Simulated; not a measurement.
# Si on Ca(100): change of the work function

Aim: the work function of Ca(100) at several coverages of Si (top site), and the dipole that each adsorbate carries.

Main program and level: unnamed code; plane-wave DFT, PBEsol, built-in PAW.

### 1. The starting structure

The cell holds 4 atoms: 4 Ca. Its edges and angles: a = 3.946 Å, b = 3.946 Å, c = 26.370 Å, α = 90.0°, β = 90.0°, γ = 90.0°. Vacuum lies along c.

### 2. The clean slab

The bare slab comes first, as the zero from which every change is counted. The two lowest layers are held at bulk places and the upper ones relax. The dipole correction removes the false field that a one-sided slab makes across the periodic vacuum, so each face gets a flat vacuum level of its own.

Contents of input.yaml:

```yaml
crystal:
  lattice:
    - [3.945655839, 0.0, 0.0]
    - [0.0, 3.945655839, 0.0]
    - [0.0, 0.0, 26.37]
  atoms:
    - { symbol: Ca, position: [0.5, 0.5, 0.3412969283] }
    - { symbol: Ca, position: [0.0, 0.0, 0.4470989761] }
    - { symbol: Ca, position: [0.5, 0.5, 0.5529010239] }
    - { symbol: Ca, position: [0.0, 0.0, 0.6587030717] }
kpoints:
  mp_grid: { grid: [8, 8, 1] }
hamiltonian:
  xc: pbesol
scf:
  occupations: { method: fermi_dirac, width: 0.1 }
  convergence: { dr2_threshold: 1.0e-08 }
efield:
  axis: 3
  dipole_correction: true
  ramp_position: 0.97
  ramp_width: 0.06
relax:
  f_tol: 0.02
  max_steps: 60
  constraints: [{ sites: [0, 1] }]
output:
  write_potential: true
  write_density: true
  volumetric_format: npy
```

Command:

```
$ dft run input.yaml --threads 4 --pin off --max-ram 12288MiB --backend cpu --events-out ev --progress --plain --runs-dir out
```

Numbers of over 12 decimals in the logs are rounded to 6 here.

The log of the run:

```text
Engine: dft, aarch64-unknown-linux-gnu
Pseudopotentials: kind: paw
Pseudopotential: Ca, paw, valence charge 10, recommended cutoff 420 eV (normal), Ca.paw
Functional definition: PBEsol
  exchange = pbesol_x
  correlation = pbesol_c
Crystal: 4 atoms, lattice volume = 410.533 Å³
Basis set: ecut = 420 eV, 8073 PW (Γ), exchange–correlation on 54×54×360 points (8 copies of the dense FFT grid, shifted against one another)
Bands: 24, of which v1, the nominal top of the filled ones, is band 20 counted from 1 (19 counted from 0)
Symmetry: 8 space group operations
k-points: 15 of 64
Non-local potential: Ca, projectors of the file, l = 0: 3, l = 1: 2, l = 2: 2
PAW form: soft (Blöchl's): semilocal exchange-correlation on the pseudo side does not see the compensation charge
PAW frozen core: Ca, regenerated for the run's functional, and the local potential with it (the file was generated under x = pbe(κ = 0.804, μ = 0.219515), c = pbe(β = 0.066725))
PAW one-centre angular grid: Ca, 110 points (default); XC on 64 Gauss nodes
Initial density: superposition of atomic densities (neutral atoms: chi_scale 0, normalization atom), corrected by the library's trained network
Initial wavefunctions: pseudopotential atomic-orbital guess
Functional: x = pbesol(κ = 0.804, μ = 0.123457), c = pbesol(β = 0.046)
SCF iter   1: F=—  HF=-7174.001132 eV  |F-HF|=—  |Δ(HF+E_count)|=         —  Δρ=2.01e-3  dr2=2.63e-1  ethr=1.77e-3  p=0.000 e·Å  D=9.96e-16 V/Å  ΔV_dip=-0.00 eV  dr2_dipole=5.91e-10  V_vac-E_F(+/−)=2.68/2.68 eV  ⟨swp⟩=12.0  Hψ=4755  notcnv=0
efield: sawtooth ramp at fractional position 0.9700 (set: `efield.ramp_position`, or a place that a band, a saddle search or an elastic batch's reference lends), width 0.0600; the density the first Hamiltonian is built on has a dipole p = 0.000 e·Å; the dipole correction subtracts the counter field D = 9.96e-16 V/Å, which shifts the + side's vacuum level by -0.00 eV against the − side's; the planar-averaged density in the ramp window peaks in size at 1.9e-5 e/Å³
automatic band count: the SCF goes on with 28 bands, as 24 were too few: the levels above may hold too much charge
preconditioner: auto → LDOS  [metal: Δε(μ)=0.021 eV  Ē_g=2.297 eV  σ=0.100 eV  W_gap=0.05  n_scr=42 (ndim 8)  ℏωp=5.2 eV  f_vac=0.496  D(μ)=5.56/eV (n_scr^D=12)  β→1.0]
SCF iter   2: F=—  HF=-7173.986235 eV  |F-HF|=—  |Δ(HF+E_count)|=   1.49e-2  Δρ=8.91e-4  dr2=5.77e-3  ethr=6.56e-4  p=-0.000 e·Å  D=-8.01e-5 V/Å  ΔV_dip=0.00 eV  dr2_dipole=7.42e-7  V_vac-E_F(+/−)=2.84/2.83 eV  ⟨swp⟩=2.6  Hψ=607  notcnv=0
SCF iter   3: F=—  HF=-7173.985958 eV  |F-HF|=—  |Δ(HF+E_count)|=   2.76e-4  Δρ=4.60e-4  dr2=2.57e-3  ethr=1.44e-5  p=0.000 e·Å  D=2.16e-5 V/Å  ΔV_dip=-0.00 eV  dr2_dipole=2.13e-6  V_vac-E_F(+/−)=2.80/2.80 eV  ⟨swp⟩=2.0  Hψ=738  notcnv=0
SCF iter   4: F=—  HF=-7173.985649 eV  |F-HF|=—  |Δ(HF+E_count)|=   3.09e-4  Δρ=1.08e-4  dr2=2.95e-4  ethr=6.41e-6  p=0.000 e·Å  D=2.57e-5 V/Å  ΔV_dip=-0.00 eV  dr2_dipole=5.85e-7  V_vac-E_F(+/−)=2.80/2.80 eV  ⟨swp⟩=2.0  Hψ=498  notcnv=0
SCF iter   5: F=—  HF=-7173.985644 eV  |F-HF|=—  |Δ(HF+E_count)|=   5.02e-6  Δρ=2.64e-5  dr2=2.00e-5  ethr=7.38e-7  p=0.000 e·Å  D=1.97e-5 V/Å  ΔV_dip=-0.00 eV  dr2_dipole=1.62e-8  V_vac-E_F(+/−)=2.80/2.80 eV  ⟨swp⟩=1.3  Hψ=425  notcnv=0
SCF iter   6: F=—  HF=-7173.985671 eV  |F-HF|=—  |Δ(HF+E_count)|=   2.71e-5  Δρ=6.97e-6  dr2=4.32e-7  ethr=4.99e-8  p=0.000 e·Å  D=9.94e-6 V/Å  ΔV_dip=-0.00 eV  dr2_dipole=1.07e-9  V_vac-E_F(+/−)=2.80/2.80 eV  ⟨swp⟩=2.0  Hψ=504  notcnv=0
SCF iter   7: F=—  HF=-7173.985827 eV  |F-HF|=—  |Δ(HF+E_count)|=   1.56e-4  Δρ=2.40e-6  dr2=5.11e-8  ethr=1.08e-9  p=0.000 e·Å  D=2.97e-6 V/Å  ΔV_dip=-0.00 eV  dr2_dipole=5.19e-10  V_vac-E_F(+/−)=2.80/2.80 eV  ⟨swp⟩=2.1  Hψ=633  notcnv=0
SCF iter   8: F=—  HF=-7173.985827 eV  |F-HF|=—  |Δ(HF+E_count)|=   1.20e-9  Δρ=9.37e-7  dr2=1.13e-8  ethr=2.50e-11  p=0.000 e·Å  D=9.96e-7 V/Å  ΔV_dip=-0.00 eV  dr2_dipole=6.14e-11  V_vac-E_F(+/−)=2.80/2.80 eV  ⟨swp⟩=9.0  Hψ=2526  notcnv=0
SCF iter   9: F=-7173.985827 eV  HF=-7173.985827 eV  |F-HF|=5.96e-10  |Δ(HF+E_count)|=  5.47e-10  Δρ=2.30e-7  dr2=1.13e-9  ethr=2.50e-11  p=0.000 e·Å  D=4.68e-7 V/Å  ΔV_dip=-0.00 eV  dr2_dipole=1.96e-11  V_vac-E_F(+/−)=2.80/2.80 eV  ⟨swp⟩=7.7  Hψ=2104  notcnv=0
SCF 1 converged in 9 iterations: F = -7173.985827 eV  dr2 = 1.13e-9
  greatest PAW one-centre occupation: 0.996 electrons in one spin orbital (limit 2), on the Ca atom at site 0 (counted from 0), in its partial waves of l = 0
relax step   1: F+E_penalty+E_count = -7173.98582737 eV  Δ(F+E_penalty+E_count) = +0.000e0 eV  max|allowed force component| = 1.955e-1 eV/Å  Δτ_max = 0.0000 Å  (9 SCF iters, accepted)
Bands: 28, of which v1, the nominal top of the filled ones, is band 20 counted from 1 (19 counted from 0)
Initial density: handed on by an earlier stage of this run
Initial wavefunctions: those handed on with the density
iter 1 solved again at ethr=3.33e-4 eV; its pass at ethr=3.10e-3 eV (dr2=1.33e-1 eV) is discarded
SCF iter   1: F=—  HF=-7174.014107 eV  |F-HF|=—  |Δ(HF+E_count)|=         —  Δρ=1.62e-3  dr2=1.39e-1  ethr=3.33e-4  p=0.000 e·Å  D=4.68e-7 V/Å  ΔV_dip=-0.00 eV  dr2_dipole=6.76e-3  V_vac-E_F(+/−)=2.82/2.82 eV  ⟨swp⟩=1.1  Hψ=2046  notcnv=0
efield: sawtooth ramp at fractional position 0.9700 (set: `efield.ramp_position`, or a place that a band, a saddle search or an elastic batch's reference lends), width 0.0600; the density the first Hamiltonian is built on has a dipole p = 0.000 e·Å; the dipole correction subtracts the counter field D = 4.68e-7 V/Å, which shifts the + side's vacuum level by -0.00 eV against the − side's; the planar-averaged density in the ramp window peaks in size at 4.5e-7 e/Å³
preconditioner: auto → LDOS  [metal: Δε(μ)=0.040 eV  Ē_g=2.324 eV  σ=0.100 eV  W_gap=0.10  n_scr=42 (ndim 8)  ℏωp=5.2 eV  f_vac=0.504  D(μ)=5.08/eV (n_scr^D=12)  β→1.0]
SCF iter   2: F=—  HF=-7174.007601 eV  |F-HF|=—  |Δ(HF+E_count)|=   6.51e-3  Δρ=6.80e-4  dr2=1.20e-2  ethr=3.33e-4  p=0.012 e·Å  D=5.48e-3 V/Å  ΔV_dip=-0.14 eV  dr2_dipole=2.00e-3  V_vac-E_F(+/−)=2.66/2.80 eV  ⟨swp⟩=1.9  Hψ=480  notcnv=0
SCF iter   3: F=—  HF=-7174.006329 eV  |F-HF|=—  |Δ(HF+E_count)|=   1.27e-3  Δρ=3.05e-4  dr2=1.16e-3  ethr=3.01e-5  p=0.005 e·Å  D=2.02e-3 V/Å  ΔV_dip=-0.05 eV  dr2_dipole=6.89e-6  V_vac-E_F(+/−)=2.75/2.81 eV  ⟨swp⟩=2.0  Hψ=586  notcnv=0
[...]
SCF iter   4: F=—  HF=-7174.016328 eV  |F-HF|=—  |Δ(HF+E_count)|=   1.30e-4  Δρ=1.45e-4  dr2=1.88e-4  ethr=2.41e-6  p=0.005 e·Å  D=2.41e-3 V/Å  ΔV_dip=-0.06 eV  dr2_dipole=7.46e-7  V_vac-E_F(+/−)=2.75/2.82 eV  ⟨swp⟩=2.0  Hψ=617  notcnv=0
SCF iter   5: F=—  HF=-7174.016305 eV  |F-HF|=—  |Δ(HF+E_count)|=   2.31e-5  Δρ=3.34e-5  dr2=1.97e-5  ethr=2.72e-7  p=0.004 e·Å  D=1.69e-3 V/Å  ΔV_dip=-0.04 eV  dr2_dipole=2.26e-6  V_vac-E_F(+/−)=2.77/2.82 eV  ⟨swp⟩=2.0  Hψ=650  notcnv=0
SCF iter   6: F=—  HF=-7174.016319 eV  |F-HF|=—  |Δ(HF+E_count)|=   1.44e-5  Δρ=1.47e-5  dr2=1.03e-6  ethr=2.85e-8  p=0.003 e·Å  D=1.49e-3 V/Å  ΔV_dip=-0.04 eV  dr2_dipole=2.52e-9  V_vac-E_F(+/−)=2.78/2.82 eV  ⟨swp⟩=2.0  Hψ=760  notcnv=0
SCF iter   7: F=—  HF=-7174.016472 eV  |F-HF|=—  |Δ(HF+E_count)|=   1.53e-4  Δρ=2.23e-6  dr2=3.94e-8  ethr=1.49e-9  p=0.003 e·Å  D=1.45e-3 V/Å  ΔV_dip=-0.04 eV  dr2_dipole=2.42e-9  V_vac-E_F(+/−)=2.78/2.82 eV  ⟨swp⟩=2.0  Hψ=754  notcnv=0
SCF iter   8: F=—  HF=-7174.016472 eV  |F-HF|=—  |Δ(HF+E_count)|=   5.24e-8  Δρ=1.39e-6  dr2=1.42e-8  ethr=1.45e-11  p=0.003 e·Å  D=1.45e-3 V/Å  ΔV_dip=-0.04 eV  dr2_dipole=1.24e-9  V_vac-E_F(+/−)=2.78/2.82 eV  ⟨swp⟩=9.3  Hψ=2568  notcnv=0
SCF iter   9: F=-7174.016472 eV  HF=-7174.016472 eV  |F-HF|=3.94e-10  |Δ(HF+E_count)|=  6.00e-11  Δρ=1.70e-7  dr2=6.79e-10  ethr=1.45e-11  p=0.003 e·Å  D=1.45e-3 V/Å  ΔV_dip=-0.04 eV  dr2_dipole=2.48e-10  V_vac-E_F(+/−)=2.78/2.82 eV  ⟨swp⟩=8.2  Hψ=2303  notcnv=0
SCF 3 converged in 9 iterations: F = -7174.016472 eV  dr2 = 6.79e-10
relax step   3: F+E_penalty+E_count = -7174.01647225 eV  Δ(F+E_penalty+E_count) = -1.006e-2 eV  max|allowed force component| = 3.607e-2 eV/Å  Δτ_max = 0.1916 Å  (9 SCF iters, accepted)
SCF iter   1: F=—  HF=-7174.017483 eV  |F-HF|=—  |Δ(HF+E_count)|=         —  Δρ=5.31e-4  dr2=3.72e-2  ethr=2.25e-4  p=0.003 e·Å  D=1.45e-3 V/Å  ΔV_dip=-0.04 eV  dr2_dipole=1.28e-2  V_vac-E_F(+/−)=2.78/2.82 eV  ⟨swp⟩=3.9  Hψ=1015  notcnv=0
efield: sawtooth ramp at fractional position 0.9700 (set: `efield.ramp_position`, or a place that a band, a saddle search or an elastic batch's reference lends), width 0.0600; the density the first Hamiltonian is built on has a dipole p = 0.003 e·Å; the dipole correction subtracts the counter field D = 1.45e-3 V/Å, which shifts the + side's vacuum level by -0.04 eV against the − side's; the planar-averaged density in the ramp window peaks in size at 3.7e-7 e/Å³
preconditioner: auto → LDOS  [metal: Δε(μ)=0.057 eV  Ē_g=2.345 eV  σ=0.100 eV  W_gap=0.14  n_scr=42 (ndim 8)  ℏωp=5.2 eV  f_vac=0.512  D(μ)=4.99/eV (n_scr^D=12)  β→1.0]
SCF iter   2: F=—  HF=-7174.016739 eV  |F-HF|=—  |Δ(HF+E_count)|=   7.43e-4  Δρ=2.28e-4  dr2=5.45e-3  ethr=9.29e-5  p=0.004 e·Å  D=1.97e-3 V/Å  ΔV_dip=-0.05 eV  dr2_dipole=2.16e-3  V_vac-E_F(+/−)=2.77/2.82 eV  ⟨swp⟩=1.1  Hψ=541  notcnv=0
SCF iter   3: F=—  HF=-7174.016591 eV  |F-HF|=—  |Δ(HF+E_count)|=   1.48e-4  Δρ=9.87e-5  dr2=2.99e-4  ethr=1.36e-5  p=0.004 e·Å  D=1.62e-3 V/Å  ΔV_dip=-0.04 eV  dr2_dipole=5.72e-5  V_vac-E_F(+/−)=2.78/2.82 eV  ⟨swp⟩=1.0  Hψ=420  notcnv=0
SCF iter   4: F=—  HF=-7174.016592 eV  |F-HF|=—  |Δ(HF+E_count)|=   1.11e-6  Δρ=8.80e-5  dr2=4.29e-5  ethr=7.47e-7  p=0.003 e·Å  D=1.42e-3 V/Å  ΔV_dip=-0.04 eV  dr2_dipole=2.40e-9  V_vac-E_F(+/−)=2.78/2.82 eV  ⟨swp⟩=2.0  Hψ=494  notcnv=0
SCF iter   5: F=—  HF=-7174.016588 eV  |F-HF|=—  |Δ(HF+E_count)|=   4.90e-6  Δρ=1.17e-5  dr2=9.21e-6  ethr=1.07e-7  p=0.003 e·Å  D=1.37e-3 V/Å  ΔV_dip=-0.04 eV  dr2_dipole=3.02e-6  V_vac-E_F(+/−)=2.78/2.82 eV  ⟨swp⟩=2.0  Hψ=546  notcnv=0
SCF iter   6: F=—  HF=-7174.016745 eV  |F-HF|=—  |Δ(HF+E_count)|=   1.57e-4  Δρ=5.02e-6  dr2=8.06e-7  ethr=2.30e-8  p=0.003 e·Å  D=1.35e-3 V/Å  ΔV_dip=-0.04 eV  dr2_dipole=1.46e-7  V_vac-E_F(+/−)=2.78/2.82 eV  ⟨swp⟩=1.0  Hψ=420  notcnv=0
SCF iter   7: F=—  HF=-7174.016745 eV  |F-HF|=—  |Δ(HF+E_count)|=   2.20e-8  Δρ=1.47e-6  dr2=1.22e-7  ethr=2.02e-9  p=0.003 e·Å  D=1.35e-3 V/Å  ΔV_dip=-0.04 eV  dr2_dipole=4.34e-8  V_vac-E_F(+/−)=2.78/2.82 eV  ⟨swp⟩=2.1  Hψ=522  notcnv=0
SCF iter   8: F=-7174.016745 eV  HF=-7174.016745 eV  |F-HF|=6.59e-10  |Δ(HF+E_count)|=   2.44e-9  Δρ=3.51e-7  dr2=1.80e-9  ethr=2.50e-11  p=0.003 e·Å  D=1.34e-3 V/Å  ΔV_dip=-0.04 eV  dr2_dipole=3.36e-10  V_vac-E_F(+/−)=2.78/2.82 eV  ⟨swp⟩=7.9  Hψ=2617  notcnv=0
SCF 4 converged in 8 iterations: F = -7174.016745 eV  dr2 = 1.80e-9
relax step   4: F+E_penalty+E_count = -7174.01674474 eV  Δ(F+E_penalty+E_count) = -2.725e-4 eV  max|allowed force component| = 1.857e-2 eV/Å  Δτ_max = 0.0385 Å  (8 SCF iters, accepted)
NSCF: frozen V_eff on 15 k-points
the band table was solved once a step of the walk had ended and its energy, with any forces and stress, was formed, with the checks that follow a solve (2225 applications of the Hamiltonian). They found nothing against the state; the energy, forces and stress were not computed again (output.eigenvalues in the input reference)
WARN: The output density's exchange-correlation potential varies sharply where the density is thin. Do not read a vacuum level from v_tot or v_xc, or from such a field of the output density. On a cell that repeats whose density bears no net charge and no dipole along the vacuum's axis use v_es (v_loc + v_h of the components); under efield.dipole_correction with no amplitude use v_es + v_field, which holds any externa [...]
SCF converged after 8 iterations
Free energy (F): -7174.016745 eV
Harris-Foulkes:  -7174.016745 eV  (|F-HF|=6.59e-10)
Internal energy: -7173.851898 eV  (E = F + TS)
E sigma→0 (E₀):  -7173.934322 eV
Entropy (-TS):   -0.164846 eV (-41.212 meV/atom)
Fermi energy:    0.464931 eV
Dipole field:    D = 0.001328 V/Å  (p = 0.003012 e·Å, saw-weighted, corrected)
Work function:   Φ+ = 2.7836 eV   Φ− = 2.8186 eV
Levels:          The Fermi level and band energies are counted from a zero that moves with the ramp; work functions are not
--- Per-component energies (eV) ---
  E_band       = -884.085964
  E_kinetic    = 1098.911454
  E_local      = -18371.019444  (includes V_loc(G=0)·N_el)
  E_nonlocal   = 258.728218
  E_hartree    = 8529.415098
  E_xc         = -535.212046
  E_vxc        = -670.432224  (∫ρ·V_xc dr)
  E_paw        = -3346.752402  (= ΣΔE_a)
  E_vpaw       = -259.111601  (= ΣTr[D̂ρ^β])
  E_aug_tail   = -0.000023  (compensation charges beyond the density's cutoff)
  E_efield     = 0.000002  (sawtooth field / dipole correction)
  E_vefield    = 0.007243  (∫n·V_field dr)
  E_ewald      = 5191.602067
  E_core_change = 0.475177  (= ΣΔE_core)
  E_smearing   = -0.164846  (= −TS)
  E_closure    = -0.000000  (closes the sum)
  Σ components = -7174.016745   (vs F -7174.016745, Δ=0.00e0)
--- Forces (eV/Å), atoms counted from 1 ---
  atom   1  Ca    -0.00000000     0.00000000     0.19989358
  atom   2  Ca    -0.00000000     0.00000000    -0.21195712
  atom   3  Ca     0.00000000     0.00000000     0.01856660
  atom   4  Ca     0.00000000     0.00000000    -0.00650564
  max |Σ_I F_I| component: 2.57e-6 eV/Å
--- Band table (eV; the first three rows and the last of 15) ---
  k-point 0: bands = [... 16 lower, -3.3636, -2.6742, -1.6334, -0.5186, 0.9257, 1.0024, 1.0352, 1.2762, ... 4 higher]
  k-point 1: bands = [... 16 lower, -3.1918, -2.5104, -1.4785, -0.3777, 0.9719, 0.9954, 1.1231, 1.2590, ... 4 higher]
  k-point 2: bands = [... 16 lower, -2.6940, -2.0410, -1.0447, 0.0101, 0.7089, 1.0435, 1.1381, 1.3551, ... 4 higher]
  k-point 14: bands = [... 16 lower, 0.1232, 0.1273, 0.5351, 0.5464, 0.9735, 0.9735, 1.0239, 1.0239, ... 4 higher]
--- Relaxed structure (4 steps of the walk, 4 accepted, 0 SCFs on fresh bases) ---
  F+E_penalty+E_count = -7174.01674474 eV   max|allowed force component| = 1.857e-2 eV/Å
  atoms:
    - { symbol: Ca, position: [0.5, 0.5, 0.3412969283] }
    - { symbol: Ca, position: [0.0, 0.0, 0.447099] }
    - { symbol: Ca, position: [0.5, 0.5, 0.546470] }
    - { symbol: Ca, position: [0, 0.0, 0.644456] }
```

Wall time 18 s (4 threads of Arm Neoverse V1, shared host); peak memory 0.7 GiB.

The steps of the relaxation:

```csv
step,energy less that of the first step (eV),largest force component (eV/Å)
1,0.0000,0.1955
2,-0.0206,0.1203
3,-0.0306,0.0361
4,-0.0309,0.0186
```

Forces are held to the 8 operations that the run works with; a distortion that breaks them can't arise in this run.

The atoms that moved most (Å):

```csv
atom,dx,dy,dz,length
Ca4,0.000,0.000,-0.376,0.376
Ca3,0.000,0.000,-0.170,0.170
```

Numbers from this step:

| Quantity | Value |
| --- | --- |
| energy at zero smearing | -7173.9343 eV |
| work function, upper face | 2.784 eV |
| work function, lower face | 2.819 eV |
| dipole along the normal | 0.003012 e·Å |
| step between the vacuum levels | -0.03501 eV |

Running mean over 2.79 Å of the planar mean; the ramp of the sawtooth is left out. Electron's electrostatic potential energy less the Fermi level against z:

```csv
z (Å),electron's electrostatic potential energy less the Fermi level (eV)
4,2.81
5,2.78
6,2.58
7,1.50
8,-1.81
9,-2.98
10,-2.83
11,-2.70
12,-2.81
13,-3.31
14,-2.88
15,-3.01
16,-3.44
17,-3.02
18,-1.77
19,1.50
20,2.55
21,2.75
22,2.78
23,2.78
```

The relaxation took 4 steps and lowered the energy by 0.031 eV; the largest force on the free atoms ends at 0.019 eV/Å.

The work function of the upper face is 2.78 eV.

(Part 1 of 5 ends here.)

[Logs are printed without paths, hosts, clocks, repeated set-up lines and the standing remarks that a program may print on its own settings, such as how far it seeks lower states.]

[Hosts, paths, dates, database ids (printed as entryN), source tags and the programs' standing remarks are cut or masked in the printed files.]

[Maps of the electrostatic potential energy from the program leave out the sawtooth potential of an applied field or a dipole correction, so their vacuum need not be flat; planar profiles and work functions include it.]
